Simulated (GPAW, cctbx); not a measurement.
# How far are the atoms of TlCuAg2Br6 from free atoms?

Aim: compute the bonding part of the density of TlCuAg2Br6, find which reflections carry it, and see how it biases an ordinary refinement.

The cell comes from substitution in a known structure type and wasn't matched to any measured phase. All numbers below are calculated.

## Step 1: Find the equilibrium geometry

The density hangs on the geometry, so cell and atoms are relaxed first, with the symmetry held. The cutoff is set higher than for the density because stress converges slowly with plane waves.

Settings: GPAW 26.7.0, PBE, 570 eV, 3×3×3 k-points, Fermi–Dirac width 0.05 eV, BFGS to 0.03 eV/Å.

```text
cell
1.0
     0.000000000    5.269500000    5.269500000
     5.269500000    0.000000000    5.269500000
     5.269500000    5.269500000    0.000000000
Tl Ag Br Cu
1 2 6 1
Direct
0.000000000 0.000000000 0.000000000
0.250000000 0.250000000 0.250000000
0.750000000 0.750000000 0.750000000
0.764300000 0.764300000 0.235700000
0.764300000 0.235700000 0.764300000
0.235700000 0.764300000 0.235700000
0.235700000 0.764300000 0.764300000
0.235700000 0.235700000 0.764300000
0.764300000 0.235700000 0.235700000
0.500000000 0.500000000 0.500000000
```

```console
$ OMP_NUM_THREADS=1 mpirun -n 4 gpaw python run.py > gpaw.log
```

```text
BFGS:    0      -19.864285        3.530205
BFGS:    1      -20.836704        2.606806
BFGS:    2      -22.254753        0.777848
BFGS:    3      -22.460142        0.317042
...
BFGS:    6      -22.516642        0.078364
BFGS:    7      -22.521768        0.063176
BFGS:    8      -22.523839        0.023684
cell  7.5852 7.5852 7.5852  60.00 60.00 60.00
volume 308.589 A^3, largest force 0.023 eV/A, largest stress 0.01 GPa
```

After 8 steps the volume has changed by +5.4 % and the energy by -2.660 eV; the largest stress left is 0.01 GPa. It took 3.8 min on 4 cores of Arm Neoverse V1 (shared host), peak memory 1.8 GiB.

Relaxed structure: Fm-3m (no. 225), a = 10.7270 Å, b = 10.7270 Å, c = 10.7270 Å, α = 90.00°, β = 90.00°, γ = 90.00°.

```csv
atom,mult.,x,y,z
Tl1,4,0,0,0
Ag1,8,1/4,3/4,3/4
Br1,24,0,0,0.7358
Cu1,4,1/2,0,0
```

## Step 2: The all-electron density

X-rays see the whole electron density, so the PAW density is rebuilt with its core regions. Subtracting spherical free atoms from the same code cancels the cores and leaves the deformation density Δρ, the part due to bonding.

Settings: PBE, 450 eV, 3×3×3 k-points, Fermi–Dirac width 0.05 eV; primitive cell of 10 atoms.

```console
$ OMP_NUM_THREADS=1 mpirun -n 4 gpaw python run.py > gpaw.log
```

```text
|iter:   1|       0s |  -25.850943 | -0.29 |       |
|iter:   2|       2s |  -23.985027 | -1.48 | -1.24 |
|iter:   3|       3s |  -23.107255 | -1.89 | -1.34 |
...
|iter:   9|      12s |  -22.399152c| -5.70 | -3.33 |
|iter:  10|      13s |  -22.399144c| -6.77 | -4.01c|
|iter:  11|      14s |  -22.399149c| -7.71c| -4.70c|
```

```text
grid (80, 80, 80)  electrons 414.000  moved by bonding 1.779 e
deformation density beyond 0.5 A of the nuclei: max 0.061, min -0.282 e/A^3
atom        x       y       z   Voronoi charge  moment
Tl1    0.0000  0.0000  0.0000      0.244       0.00
Ag2    0.2500  0.2500  0.2500      0.446       0.00
Ag3    0.7500  0.7500  0.7500      0.446       0.00
Br4    0.7358  0.7358  0.2642     -0.225       0.00
Br5    0.7358  0.2642  0.7358     -0.225       0.00
Br6    0.2642  0.7358  0.2642     -0.225       0.00
Br7    0.2642  0.7358  0.7358     -0.225       0.00
Br8    0.2642  0.2642  0.7358     -0.225       0.00
Br9    0.7358  0.2642  0.2642     -0.225       0.00
Cu10   0.5000  0.5000  0.5000      0.215       0.00
mean inner potential of superposed free atoms 12.059 V
total magnetic moment 0.000 muB
```

Deformation density in a plane through the shortest contact of the Br atom at the origin, in 0.01 e/Å³ (clipped at ±99); x from -1.6 to 4.1 Å, y from 2.4 down to -2.4 Å:

```text
  2   1   0   0   0   0   0   1   3   4   .   .   0   4   2   1
  1   0   0   0   0   0   0   0   1   0  -4  -5  -2   1   1   0
  0   0   0   1   1   0   0   0   0   1   2   2   1   1   0   0
 -1   0   1   2   2   1   0   0   0   1   3   4   2   1   0   0
 -1   1   1   2   4   2   1   1   0  -1  -4  -7  -2  -1   1   1
  0   2  -1  -2   .  -1  -2   3   1  -5  -6   .  -6  -2   3   2
  1   3  -3  -3   .   .  -4   4   2 -13   .   . -42  -5   4   2
  0   2  -1  -2   .  -1  -2   3   1  -5  -7   .  -6  -2   3   2
 -1   1   1   2   4   2   1   1   0  -1  -4  -7  -3  -1   1   1
 -1   0   1   2   2   1   0   0   0   1   3   4   2   1   0   0
  0   0   0   1   1   1   0   0   0   1   2   2   2   1   0   0
  1   0   0   0   0   0   0   0   1   0  -4  -5  -2   1   1   0
  2   1   0   0   0   0   0   1   3   4   .   .   0   3   2   1
```

Atoms in or within 0.15 Å of the plane: Br (0.0, 0.0), Cu (2.5, 0.0) Å. Dots mark points within about 0.45 Å of a nucleus; large values next to them are atomic features.

Br gains most (-0.23 e) and Ag loses most (+0.45 e); Br is the most electronegative element, but the order of the others doesn't follow electronegativity. Such charges fall far short of formal ones, since overlapping free atoms already put density on their neighbours. Along the shortest contact from the Br atom at the map's origin, Br–Cu at 2.53 Å, Δρ is +0.04 e/Å³ at the midpoint: little piles up between the atoms. At the midpoints of other shortest contacts it is +0.02 (Tl–Br, 2.83 Å) e/Å³. Point values carry grid noise of about 0.01 e/Å³. The run needed 11 iterations, 26 s.

## Step 3: Structure factors

The Fourier components of Δρ, added to those of the free atoms, give the static X-ray structure factors; the Mott–Bethe relation turns them into the Fourier components V of the potential that fast electrons feel.

```text
static structure factors of the conventional cell: F in electrons, V (Mott-Bethe) in volts
   h  k  l      d  |F| table  |F| free   |F| DFT   change   |V| free  |V| DFT  change %
   1  1  1  6.1932   130.650   130.593   130.494   -0.099     0.387    0.401      3.6
   0  2  0  5.3635   329.905   329.546   330.991    1.445     2.017    1.863     -7.7
   0  2  2  3.7926   499.256   498.585   495.312   -3.273     2.471    2.646      7.1
   1  3  1  3.2343   209.948   210.266   210.721    0.455     0.848    0.831     -2.1
   2  2  2  3.0966   633.822   634.215   636.236    2.022     4.576    4.504     -1.6
   0  4  0  2.6818  1354.071  1353.334  1353.655    0.320     7.614    7.605     -0.1
   1  3  3  2.4609   277.535   278.092   278.590    0.497     1.188    1.177     -0.9
   0  4  2  2.3986   273.005   273.006   272.391   -0.615     1.236    1.249      1.1
   2  4  2  2.1896   428.978   427.517   428.251    0.734     1.776    1.763     -0.7
   3  3  3  2.0644   338.230   338.821   339.245    0.424     1.438    1.432     -0.5
   1  5  1  2.0644    47.386    47.869    48.560    0.691     0.162    0.173      6.8
   0  4  4  1.8963  1193.132  1191.933  1191.392   -0.542     5.727    5.735      0.1
   1  5  3  1.8132   117.678   118.172   118.686    0.514     0.223    0.217     -2.8
   0  6  0  1.7878   288.206   287.757   285.907   -1.849     1.131    1.153      1.9
```

The largest X-ray change is -3.27 e on 022, 0.7 % of |F|. For electrons V goes as (Z − F)/g², so a change of F counts against Z − F, which is small at low angle and wherever the atoms' terms cancel: |V| of 020 moves by -7.7 % (2.02 to 1.86 V) against +0.4 % in |F|. The last three rows still change by up to 1.85 e; the table stops while the angles are still low. The tabulated Hartree–Fock atoms differ from the free DFT atoms by up to 1.46 e, so the choice of reference atom matters too.

## Step 4: The functional ladder

The same geometry is run with other functionals, to see whether the bonding signal is larger than the spread between approximations. Free atoms are LDA for LDA and PBE otherwise. Any other changed setting is in the row's label.

| run | ΔF 022 (e) | ΔF 222 (e) | ΔF 020 (e) | q(Br) (e) | moved (e) | time |
| --- | --- | --- | --- | --- | --- | --- |
| PBE | -3.273 | +2.022 | +1.445 | -0.225 | 1.779 | 26 s |
| LDA | -3.168 | +1.474 | +1.219 | -0.207 | 1.652 | 25 s |
| RPBE | -3.313 | +2.411 | +1.618 | -0.241 | 1.980 | 27 s |

At the base's settings ΔF(022) spans -3.313 to -3.168 e, a spread of 4 % of the PBE value; over the three listed reflections the spread is at most 46 %, so the sign holds and the size hangs on the functional. Times are from shared hosts.

## Step 5: What a spherical-atom refinement makes of it

Routine crystallography fits spherical atoms. To see the bias, intensities are simulated from tabulated atoms plus the DFT change ΔF, so that bonding alone can misfit (20106 reflections of the full sphere, merged to the counts below, to 0.4 Å, 1 % proportional noise plus counting noise, assumed isotropic U as listed, Δρ smeared by the mean U) and refined with cctbx over different ranges.

```
                    range  data      R1  GooF  U Tl1 (true 0.0068)  U Ag1 (true 0.0085)  U Br1 (true 0.0095)  U Cu1 (true 0.0101)  largest shift (Å)  Δρ max, min (e/Å³)
                 all data   566  0.0038  1.00               0.0068               0.0085               0.0095               0.0101             0.0001         0.40, -0.35
 low resolution, d > 0.84    80  0.0026  1.24               0.0068               0.0085               0.0095               0.0101             0.0001         0.08, -0.10
     high order, d < 0.75   456  0.0045  0.96               0.0068               0.0085               0.0095               0.0101             0.0001         0.35, -0.36
occupancies free, d > 0.7   128  0.0026  1.12               0.0068               0.0086               0.0095               0.0099             0.0000         0.11, -0.13
```

With all data GooF is 1.00, so at this noise the bonding hardly shows; the top residual peak lies 0.48 Å from Tl and 2.35 Å from Br. No U is off by more than 3 s.u. at low resolution. With Tl1 held at 1 and the scale free, the other occupancies refine to Ag1 1.001(0.001), Br1 0.999(0.001) and Cu1 0.996(0.002), within three s.u. of full.

## Step 6: Answer

Bonding moves 1.78 e in the primitive cell of TlCuAg2Br6 and changes the structure factors of the conventional cell in the table above by at most 3.27 e (022, 0.7 %), and among reflections above 2 % of the strongest by up to 1.4 % (151). The shortest bond, Br–Cu, has Δρ = +0.04 e/Å³ at its midpoint. At the base's settings ΔF(022) spans -3.313 to -3.168 e, a spread of 4 % of the PBE value; over the three listed reflections the spread is at most 46 %, so the sign holds and the size hangs on the functional. With all data GooF is 1.00, so at this noise the bonding hardly shows. Limits: static density, frozen cores, no spin–orbit coupling; no Hubbard U on Cu.

[Outputs are excerpts: Python notices, other lines and further rows are left out; steps that failed or that the build refused (PBEsol, TPSS) are not shown.]

[Logs are printed without paths, hosts, clocks, repeated set-up lines and the standing remarks that a program may print on its own settings, such as how far it seeks lower states.]
